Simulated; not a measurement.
## HfO2 monolayer (2H), mode at Γ of 173.5i cm⁻¹, pattern of space group no. 8: energy from the parent against largest atomic shift, fitted and tested on a withheld row

System: HfO2 monolayer (2H), mode at Γ of 173.5i cm⁻¹, pattern of space group no. 8, 1 Hf and 2 O in the cell. Cell as run: a = 3.084, b = 3.084, c = 28.700 Å, angles 90.0, 90.0, 120.0°, 3 atoms. From the study “HfO2 monolayer (2H): a soft mode frozen in”.

Method: DFT PBEsol, scalar-relativistic, plane waves, PAW. Settings shared by all rows: cutoff 420 eV. Each path keeps the symmetry of its pattern, so a lower phase may lie along a pattern not tried. In a sheet or slab the interpolated bending branch near Γ is rough, since the rotational sum rule isn't imposed. Spin-orbit coupling is left out, which can matter for the heavy elements here. The starting cell was built on a prototype and not taken from a measurement.

Results; the value marked ? is withheld:

| largest atomic shift (Å) | energy from the parent (meV/atom) |
| --- | --- |
| 0 | 0.00 |
| 0.04 | -0.90 |
| 0.08 | -3.18 |
| 0.14 | -6.40 |
| 0.22 | ? |
| 0.32 | 38.48 |

Fit the rows given and predict the energy from the parent at largest atomic shift = 0.22 Å.

**Law.** Measured from the parent, where it is zero, the energy is expanded in even powers of the amplitude, as for a mode whose two signs are alike. In symbols, E = c2 u² + c4 u⁴ + c6 u⁶, with energy from the parent in meV/atom.

**Fit.** Least squares on 4 rows gives c2 = -585.207, c4 = 14100.4 and c6 = -46052.

```
largest atomic shift (Å)  computed     fit  computed − fit
                    0.04     -0.90  -0.900           0.000
                    0.08     -3.18  -3.180           0.000
                    0.14     -6.40  -6.400           0.000
                    0.32     38.48  38.480           0.000
```

The quadratic term is negative, so the parent is unstable along this mode; the fit's minimum lies at u = 0.153 Å, 6.56 meV/atom down.

**Prediction.** At largest atomic shift = 0.22 Å the law predicts -0.514 meV/atom. The computed value is -1.49 meV/atom, 0.976 below the prediction. The row lies between fitted rows, so this is an interpolation.

So the prediction fails: the law follows the fitted rows but not this one.

Wall times in the study that this comes from, which may hold more runs than are used here (PBEsol, HfO2, 3 atoms, cutoff 420 eV), all on 8 threads of Arm Neoverse V1, shared host:

| run | k-mesh | q-mesh | runs | wall time |
| --- | --- | --- | --- | --- |
| SCF | 6×6×1 | – | 1 | 0.91 s |
| cell relaxation | 9×9×1 | – | 1 | 12 s |
| cell relaxation | 12×12×1 | – | 2 | 4.8 to 6.3 s each |
| DFPT phonons and Raman tensors | 12×12×1 | – | 1 | 2.6 min |
| DFPT phonons | 12×12×1 | 6×6×1 | 1 | 6.9 min |
| SCF | 12×12×1 | – | 7 | 1.9 to 5.9 s each |

[Logs are printed without paths, hosts, clocks, repeated set-up lines and the standing remarks that a program may print on its own settings, such as how far it seeks lower states.]

[Hosts, paths, dates, database ids (printed as entryN), source tags and the programs' standing remarks are cut or masked in the printed files.]
